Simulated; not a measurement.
**What other settings do to the phonons of SiHg2 (model cell, started as cuprite)**

Wanted: the effect of changed and faulty phonon settings on SiHg2 (model cell, started as cuprite).

Program: an electronic-structure code. Level of theory: DFT LDA, scalar-relativistic, plane waves, PAW. Results are calculated unless marked as measured.

The structure was built from a prototype and need not be the compound's stable phase.

In doubt: the program warns that the response may not be converged on this k-mesh, which bears on the force constants and all frequencies.

**1. The starting structure**

The structure is cubic, space group Pn-3m (No. 224). The conventional cell has a = 5.596 Å, b = 5.596 Å, c = 5.596 Å, α = 90.00°, β = 90.00°, γ = 90.00°. Nearest to Si lie 4 Hg at 2.42 Å. Nearest to Hg lie 2 Si at 2.42 Å. Farther neighbours are not listed.

**2. The dispersion**

The cell comes from relaxations at this level that are not shown. The mesh has a single point along some directions, so zone-edge points there are not solved. Linear response on a 1×1×1 q mesh gives force constants as far as a supercell of that size would.

The input, input.yaml:

```yaml
crystal:
  lattice:
    - [5.5958002013, 0.0, 0.0]
    - [0.0, 5.5958002013, 0.0]
    - [0.0, 0.0, 5.5958002013]
  atoms:
    - { symbol: Si, position: [0.0, 0.0, 0.0] }
    - { symbol: Si, position: [0.5, 0.5, 0.5] }
    - { symbol: Hg, position: [0.25, 0.25, 0.25] }
    - { symbol: Hg, position: [0.75, 0.75, 0.25] }
    - { symbol: Hg, position: [0.75, 0.25, 0.75] }
    - { symbol: Hg, position: [0.25, 0.75, 0.75] }
kpoints:
  mp_grid: { grid: [6, 6, 6] }
hamiltonian:
  xc: lda
scf:
  occupations: { method: fixed }
output:
  eigenvalues: true
phonons:
  method: dfpt
  dielectric: true
  rigid_motions: translations
  raman: true
  qmesh: [1, 1, 1]
  temperatures: { t_max: 1000, t_step: 50 }
  qpath:
    path:
      - [[0.0, 0.0, 0.0], [0.0, 0.5, 0.0], [0.5, 0.5, 0.0], [0.0, 0.0, 0.0], [0.5, 0.5, 0.5], [0.0, 0.5, 0.0]]
      - [[0.5, 0.5, 0.5], [0.5, 0.5, 0.0]]
    npoints: 10
```

On the command line:

```
$ dft run input.yaml --threads 8 --pin off --max-ram 14336MiB --backend cpu --events-out ev --progress --plain --runs-dir out
```

Numbers of over 12 decimals in the logs are rounded to 6 here.

The program printed:

```text
Warning: phonons: the dynamical matrix that this run interpolates holds no multipole term above the dipole-dipole one, and a site of this crystal is no centre of inversion, so its interpolated transverse optical and acoustic branches and sound speeds can stay off near Gamma, and the density of states and the thermodynamics with them. What a run solves at a wave vector of phonons.qpoints, Gamma apart, where the deck admits one, is free of this, and under fd what a larger phonons.supercell samples
Engine: dft, aarch64-unknown-linux-gnu
Pseudopotentials: kind: paw
Pseudopotential: Si, paw, valence charge 4, recommended cutoff 420 eV (normal), Si.paw
Pseudopotential: Hg, paw, valence charge 20, recommended cutoff 420 eV (normal), Hg.paw
Functional definition: SPW92
  exchange = slater_x
  correlation = pw_c
Crystal: 6 atoms, lattice volume = 175.221 Å³
Basis set: ecut = 420 eV, 3407 PW (Γ), exchange–correlation on 80×80×80 points (8 copies of the dense FFT grid, shifted against one another)
Bands: 53, of which v1, the nominal top of the filled ones, is band 44 counted from 1 (43 counted from 0)
Symmetry: 48 space group operations
k-points: 68 of 216 (irreducible under 2 space group operations, time reversal used)
Non-local potential: Si, projectors of the file, l = 0: 2, l = 1: 2, l = 2: 2
Non-local potential: Hg, projectors of the file, l = 0: 3, l = 1: 2, l = 2: 2, l = 3: 1
PAW form: soft (Blöchl's): semilocal exchange-correlation on the pseudo side does not see the compensation charge
PAW frozen core: Si, regenerated for the run's functional, and the local potential with it (the file was generated under x = pbe(κ = 0.804, μ = 0.219515), c = pbe(β = 0.066725))
PAW frozen core: Hg, regenerated for the run's functional, and the local potential with it (the file was generated under x = pbe(κ = 0.804, μ = 0.219515), c = pbe(β = 0.066725))
PAW one-centre angular grid: Si, 110 points (default); XC on 64 Gauss nodes
PAW one-centre angular grid: Hg, 590 points (default); XC on 64 Gauss nodes
Initial density: superposition of atomic densities (neutral atoms: chi_scale 0, normalization atom), corrected by the library's trained network
Initial wavefunctions: pseudopotential atomic-orbital guess
Functional: x = slater, c = lda
SCF iter   1: F=—  HF=-55305.419220 eV  |F-HF|=—  |Δ(HF+E_count)|=         —  Δρ=4.31e-3  dr2=4.60e-2  ethr=1.77e-3  ⟨swp⟩=4.5  Hψ=12253  notcnv=0  defer=457
preconditioner: auto → Resta (q_TF=auto, 2.432 Å⁻¹)  ε∞=5.8  [insulator: Δε(μ)=0.375 eV  Ē_g=9.614 eV  n_scr=32 (ndim 8)  ℏωp=21.0 eV  f_vac=0.073  ε∞_Penn≈5.8]
SCF iter   2: F=—  HF=-55305.406721 eV  |F-HF|=—  |Δ(HF+E_count)|=   1.25e-2  Δρ=2.09e-3  dr2=8.62e-3  ethr=5.22e-5  ⟨swp⟩=2.9  Hψ=6183  notcnv=0  defer=471
SCF iter   3: F=—  HF=-55305.404502 eV  |F-HF|=—  |Δ(HF+E_count)|=   2.22e-3  Δρ=6.37e-4  dr2=9.69e-4  ethr=9.79e-6  ⟨swp⟩=2.6  Hψ=5447  notcnv=0  defer=468
SCF iter   4: F=—  HF=-55305.404504 eV  |F-HF|=—  |Δ(HF+E_count)|=   2.61e-6  Δρ=1.81e-4  dr2=7.77e-5  ethr=1.10e-6  ⟨swp⟩=2.4  Hψ=4819  notcnv=0  defer=452
SCF iter   5: F=—  HF=-55305.404523 eV  |F-HF|=—  |Δ(HF+E_count)|=   1.83e-5  Δρ=4.26e-5  dr2=3.05e-6  ethr=8.82e-8  ⟨swp⟩=2.0  Hψ=5245  notcnv=0  defer=323
SCF iter   6: F=—  HF=-55305.404519 eV  |F-HF|=—  |Δ(HF+E_count)|=   4.03e-6  Δρ=5.99e-6  dr2=9.70e-8  ethr=3.46e-9  ⟨swp⟩=2.2  Hψ=5158  notcnv=0  defer=250
SCF iter   7: F=—  HF=-55305.404519 eV  |F-HF|=—  |Δ(HF+E_count)|=   3.05e-8  Δρ=1.88e-6  dr2=1.14e-8  ethr=1.10e-10  ⟨swp⟩=2.7  Hψ=5866  notcnv=0  defer=250
SCF iter   8: F=—  HF=-55305.404519 eV  |F-HF|=—  |Δ(HF+E_count)|=   2.49e-9  Δρ=2.78e-7  dr2=1.29e-10  ethr=1.29e-11  ⟨swp⟩=2.2  Hψ=4228  notcnv=0  defer=250
SCF iter   9: F=-55305.404519 eV  HF=-55305.404519 eV  |F-HF|=1.46e-11  |Δ(HF+E_count)|=  6.55e-11  Δρ=1.17e-7  dr2=2.17e-11  ethr=1.00e-12  ⟨swp⟩=14.5  Hψ=21771  notcnv=0
SCF 1 converged in 9 iterations: F = -55305.404519 eV  dr2 = 2.17e-11
  greatest PAW one-centre occupation: 1.000 electrons in one spin orbital (limit 2), on the Hg atom at site 5 (counted from 0), in its partial waves of l = 0
NSCF: frozen V_eff on 22 k-points
DFPT response loops at Γ: preconditioner auto → Resta (q_TF=auto, 2.432 Å⁻¹)  ε∞=13.2 (no band partly filled); β = 1.00, the filter's whole step (`scf.mixing.beta` (0.50) is not read by the response loops at its default; to damp them type it under 1.00, their step now; it binds the ground state too); Broyden in place of MSR1
── the response to a field inside a basis, on 8×8×8 k-points: an SCF that follows is theirs, and a resumed run solves both again ──
Bands: 45, of which v1, the nominal top of the filled ones, is band 44 counted from 1 (43 counted from 0)
k-points: 20
Initial density: handed on by an earlier stage of this run
Initial wavefunctions: pseudopotential atomic-orbital guess (no wavefunctions were taken with the density)
Eigensolver: Dense (20 Hₖ)
SCF iter   1: F=—  HF=-55305.311769 eV  |F-HF|=—  |Δ(HF+E_count)|=         —  Δρ=2.15e-4  dr2=2.45e-5  ethr=1.00e-1
preconditioner: auto → Resta (q_TF=auto, 2.432 Å⁻¹)  ε∞=9.1  [insulator: Δε(μ)=0.587 eV  Ē_g=7.367 eV  n_scr=32 (ndim 8)  ℏωp=21.0 eV  f_vac=0.049  ε∞_Penn≈9.1]
SCF iter   2: F=—  HF=-55305.311765 eV  |F-HF|=—  |Δ(HF+E_count)|=   3.50e-6  Δρ=1.17e-4  dr2=8.56e-6  ethr=2.79e-8
SCF iter   3: F=—  HF=-55305.311764 eV  |F-HF|=—  |Δ(HF+E_count)|=   1.49e-6  Δρ=1.14e-5  dr2=2.92e-7  ethr=9.73e-9
SCF iter   4: F=—  HF=-55305.311764 eV  |F-HF|=—  |Δ(HF+E_count)|=   5.47e-8  Δρ=3.79e-6  dr2=4.87e-8  ethr=3.31e-10
SCF iter   5: F=—  HF=-55305.311764 eV  |F-HF|=—  |Δ(HF+E_count)|=   4.26e-9  Δρ=9.22e-7  dr2=1.89e-9  ethr=5.54e-11
SCF iter   6: F=-55305.311764 eV  HF=-55305.311764 eV  |F-HF|=2.91e-11  |Δ(HF+E_count)|=  6.84e-10  Δρ=1.89e-7  dr2=5.56e-11  ethr=2.14e-12
SCF 1 converged in 6 iterations: F = -55305.311764 eV  dr2 = 5.56e-11
  greatest PAW one-centre occupation: 1.000 electrons in one spin orbital (limit 2), on the Hg atom at site 4 (counted from 0), in its partial waves of l = 0
DFPT response loops at Γ: preconditioner auto → Resta (q_TF=auto, 2.432 Å⁻¹)  ε∞=10.1 (no band partly filled); β = 1.00, the filter's whole step (`scf.mixing.beta` (0.50) is not read by the response loops at its default; to damp them type it under 1.00, their step now; it binds the ground state too); Broyden in place of MSR1
DFPT response loops at Γ: mixed as the last ones told, above
WARN: field response: ε∞ stands inside a basis, on 8×8×8 points; the force constants stand on the 6×6×6 k-mesh, whose period is 9.93 times the interband length at k = (0.0000, -0.5000, -0.5000), direct gap 1.478 eV, under 14: take them and everything formed from them as unconverged, and compare with a denser kpoints.mp_grid
SCF converged after 9 iterations
Free energy (F): -55305.404519 eV
Harris-Foulkes:  -55305.404519 eV  (|F-HF|=1.46e-11)
Internal energy: -55305.404519 eV  (E = F + TS)
E sigma→0 (E₀):  -55305.404519 eV
Fermi energy:    7.722928 eV
--- Per-component energies (eV) ---
  E_band       = -2081.922851
  E_kinetic    = 2499.741264
  E_local      = -13350.432423  (includes V_loc(G=0)·N_el)
  E_nonlocal   = 369.420448
  E_hartree    = 5668.887922
  E_xc         = -985.517683
  E_vxc        = -1142.269833  (∫ρ·V_xc dr)
  E_paw        = -39591.401786  (= ΣΔE_a)
  E_vpaw       = -1796.162148  (= ΣTr[D̂ρ^β])
  E_aug_tail   = 0.003370  (compensation charges beyond the density's cutoff)
  E_ewald      = -9918.578663
  E_core_change = 2.473032  (= ΣΔE_core)
  E_smearing   = -0.000000  (= −TS)
  E_closure    = 0.000000  (closes the sum)
  Σ components = -55305.404519   (vs F -55305.404519, Δ=0.00e0)
--- Band table (eV; the first three rows and the last of 68) ---
  k-point 0: bands = [... 40 lower, 4.5972, 7.2687, 7.2687, 7.2687, 8.0686, 8.0686, 9.9956, 12.5409, ... 5 higher]
  k-point 1: bands = [... 40 lower, 4.5855, 6.7314, 7.3273, 7.3273, 8.2660, 8.6387, 10.5414, 11.8019, ... 5 higher]
  k-point 2: bands = [... 40 lower, 4.5627, 5.7337, 7.4378, 7.4378, 8.8304, 9.9342, 10.7735, 11.4539, ... 5 higher]
  k-point 67: bands = [... 40 lower, 3.8006, 5.7054, 5.7054, 5.7054, 10.8275, 10.8275, 10.8275, 12.1870, ... 5 higher]
--- Phonons (Γ-DFPT): 2 representative perturbations + reference, on 68 of 216 k-points (Σ response iterations 7) ---
  k mesh reduced under 2 symmetry operations, with k and −k counted as one. Each operation leaves every solved perturbation unchanged. A smaller set is not considered because the run solves the response to a homogeneous field
  ASR residual: 8.133e-5 → 0.000e0 eV/Å²; symmetrization residual: 4.350e-6 eV/Å²
  ASR residual per site (eV/Å²): 1.09e-5 1.09e-5 8.13e-5 8.13e-5 8.13e-5 8.13e-5
  Γ frequencies (cm⁻¹): -6.46 -6.46 -6.46 0.00 0.00 0.00 65.37 65.37 67.73 67.73 67.73 151.02 322.09 322.09 322.09 368.08 368.08 368.08
  ε∞ (high-frequency dielectric tensor):
       14.335449     0.000000     0.000000
        0.000000    14.335449     0.000000
        0.000000     0.000000    14.335449
  softest optical mode at Γ: -6.46 cm⁻¹; the repairs (sum rule, projections) moved no ω² at Γ by more than (0.93 cm⁻¹)²
  Born effective charges Z* (e; rows j = field, columns β = displacement):
    site 0:
        -0.71309    0.00000   -0.00000
         0.00000   -0.71309   -0.00000
         0.00000    0.00000   -0.71309
    site 1:
        -0.71309    0.00000   -0.00000
         0.00000   -0.71309   -0.00000
         0.00000   -0.00000   -0.71309
    site 2:
         0.35655    1.16795    1.16795
         1.16795    0.35655    1.16795
         1.16795    1.16795    0.35655
    site 3:
         0.35655    1.16795   -1.16795
         1.16795    0.35655   -1.16795
        -1.16795   -1.16795    0.35655
    site 4:
         0.35655   -1.16795    1.16795
        -1.16795    0.35655   -1.16795
         1.16795   -1.16795    0.35655
    site 5:
         0.35655   -1.16795   -1.16795
        -1.16795    0.35655    1.16795
        -1.16795    1.16795    0.35655
  Z* charge neutrality: 3.715e-3 e pre-enforcement
  solved inside a basis spanned on kpoints, on 8×8×8 k-points transformed towards the longest dipole: ε∞ is read to err by 7.0e-2, Z* by 2.4e-2 e (field_mesh: kpoints solves on kpoints); Z* is corrected for what the basis lacks
  Raman tensors (in the event stream and the table raman_tensors.tsv): an entry may err by 2.3e0 Å², one of the second-order susceptibility by 1.8e-17 pm/V (basis, points and sum rule); their sum over the sites missed zero by 7.105e-15 Å² ahead of its enforcement
  optical modes at Γ without the LO–TO term, one row a degenerate level:
      ω (cm⁻¹)  modes    IR ((D/Å)²/amu)  static Raman (Å⁴/amu)  depolarisation
         -6.46      3             0.0000                 0.0000               —
         65.37      2             0.0000                 0.0000               —
         67.73      3             2.0259                 0.0000               —
        151.02      1             0.0000                 0.0000               —
        322.09      3             0.0000              1866.6830           0.750
        368.08      3             4.4212                 0.0000               —
  optical modes at Γ + LO–TO along q̂ = [1.0000, 0.0000, 0.0000]:
      ω (cm⁻¹)  modes    IR ((D/Å)²/amu)  static Raman (Å⁴/amu)  depolarisation
         -6.46      3             0.0000                 0.0000               —
         65.37      2             0.0000                 0.0000               —
         67.73      2             1.3506                 0.0000               —
         71.80      1             0.6625                 0.0000               —
        151.02      1             0.0000                 0.0000               —
        322.09      3             0.0000              1866.6830           0.750
        368.08      2             2.9475                 0.0000               —
        369.78      1             1.4866                 0.0000               —
  optical modes at Γ + LO–TO along q̂ = [0.0000, 1.0000, 0.0000]:
      ω (cm⁻¹)  modes    IR ((D/Å)²/amu)  static Raman (Å⁴/amu)  depolarisation
         -6.46      3             0.0000                 0.0000               —
         65.37      2             0.0000                 0.0000               —
         67.73      2             1.3506                 0.0000               —
         71.80      1             0.6625                 0.0000               —
        151.02      1             0.0000                 0.0000               —
        322.09      3             0.0000              1866.6830           0.750
        368.08      2             2.9475                 0.0000               —
        369.78      1             1.4866                 0.0000               —
  optical modes at Γ + LO–TO along q̂ = [0.0000, 0.0000, 1.0000]:
      ω (cm⁻¹)  modes    IR ((D/Å)²/amu)  static Raman (Å⁴/amu)  depolarisation
         -6.46      3             0.0000                 0.0000               —
         65.37      2             0.0000                 0.0000               —
         67.73      2             1.3506                 0.0000               —
         71.80      1             0.6625                 0.0000               —
        151.02      1             0.0000                 0.0000               —
        322.09      3             0.0000              1866.6830           0.750
        368.08      2             2.9475                 0.0000               —
        369.78      1             1.4866                 0.0000               —
--- Phonons (arbitrary-q DFPT): 1 irreducible q on the 1×1×1 mesh ---
  q = [0.0000, 0.0000, 0.0000] (star 1, of the zone-centre solve; hermiticity 5.66e-7, symmetrization 9.74e-8): -6.46 -6.46 -6.46 -0.00 0.00 0.00 65.37 65.37 67.73 67.73 67.73 151.02 322.09 322.09 322.09 368.08 368.08 368.08
  sum rule: each row above includes the acoustic sum rule's correction from the zone centre's row sums; it moved no ω² by more than (0.33 cm⁻¹)²
  mesh force constants: q→R imaginary residual 0.00e0; ASR residual 8.133e-5 → 0.000e0 eV/Å²; symmetrization residual 1.332e-14 eV/Å²
  interpolated dispersion: 63 rows × 18 modes
  density of states and harmonic sums: on the 11×11×11 q-mesh, interpolated from the force constants of a 1×1×1 supercell (with the dipole–dipole term)
  largest difference from the sums on the solved wave vectors: F 1.68e0 eV, S 2.17e-3 and C_V 4.87e-4 eV/K
  zero-point energy: 0.165972 eV/cell   skipped modes (ω ≤ 0): 35, of them read as no rigid motion or as one in doubt: 32 (3.418e-1 modes/cell left out, lowest -13.47 cm⁻¹)   left out of the sums: 1.91e-2 of the cell's modes: C_V's classical limit lies that fraction below 3 k_B per atom; for a crystal, a wire or a layer, F and S can be off by more, and a phonons.interpolated_qmesh denser along its periods is the remedy for the sampling
```

It took 3.2 min on 8 threads of Arm Neoverse V2, shared host; peak memory 2.9 GiB.

Reading the cycles: dr2 is the Hartree energy of the density residual (eV), the measure of convergence; HF is the Harris–Foulkes estimate of the energy, which meets the free energy F at convergence.

Numbers from this step:

```
gap on the k-mesh                                             : 0.3456 eV
volume per atom                                               : 29.20 Å³
sum-rule residual before enforcement                          : 8.13e-5 eV/Å²
miss of the charge sum rule                                   : 0.003715 e
estimated error of the dielectric tensor                      : 0.06955
estimated error of the Born charges                           : 0.02354 e
point group                                                   : m-3m
highest optical mode at the zone centre (no LO-TO term)       : 368.1 cm⁻¹
lowest optical zone-centre mode                               : -6.46 cm⁻¹
mean high-frequency dielectric constant                       : 14.34
largest Born charge (third of the trace)                      : -0.7131 e
top of the zone-centre spectrum with the field                : 369.8 cm⁻¹
lowest mode on the q mesh (acoustic modes at Γ apart)         : -6.46 cm⁻¹
highest frequency at a solved wavevector (no LO-TO term at Γ) : 368.1 cm⁻¹
```

Frequencies (cm⁻¹) solved at each irreducible wavevector; negative means imaginary. Frequencies by wavevector, by row:

```tsv
q in reciprocal lattice units	star	mode 1	mode 2	mode 3	mode 4	mode 16	mode 17	mode 18
0 0 0	1	-6.5	-6.5	-6.5	0	368.1	368.1	368.1
```

Symmetry leaves 1 wavevectors to solve. The lowest mode among them, the acoustic zeros apart, lies at Γ and is slightly imaginary, 6.5i cm⁻¹, too near zero to call.

The log warns of the k mesh: “the force constants stand on the 6×6×6 k-mesh, whose period is 9.93 times the interband length at k = (0.0000, -0.5000, -0.5000), direct gap 1.478 eV, under 14: take them and everything formed from them as unconverged”.

(Continued in part 2 of 2.)

[Logs are printed without paths, hosts, clocks, repeated set-up lines and the standing remarks that a program may print on its own settings, such as how far it seeks lower states.]

[Hosts, paths, dates, database ids (printed as entryN), source tags and the programs' standing remarks are cut or masked in the printed files.]
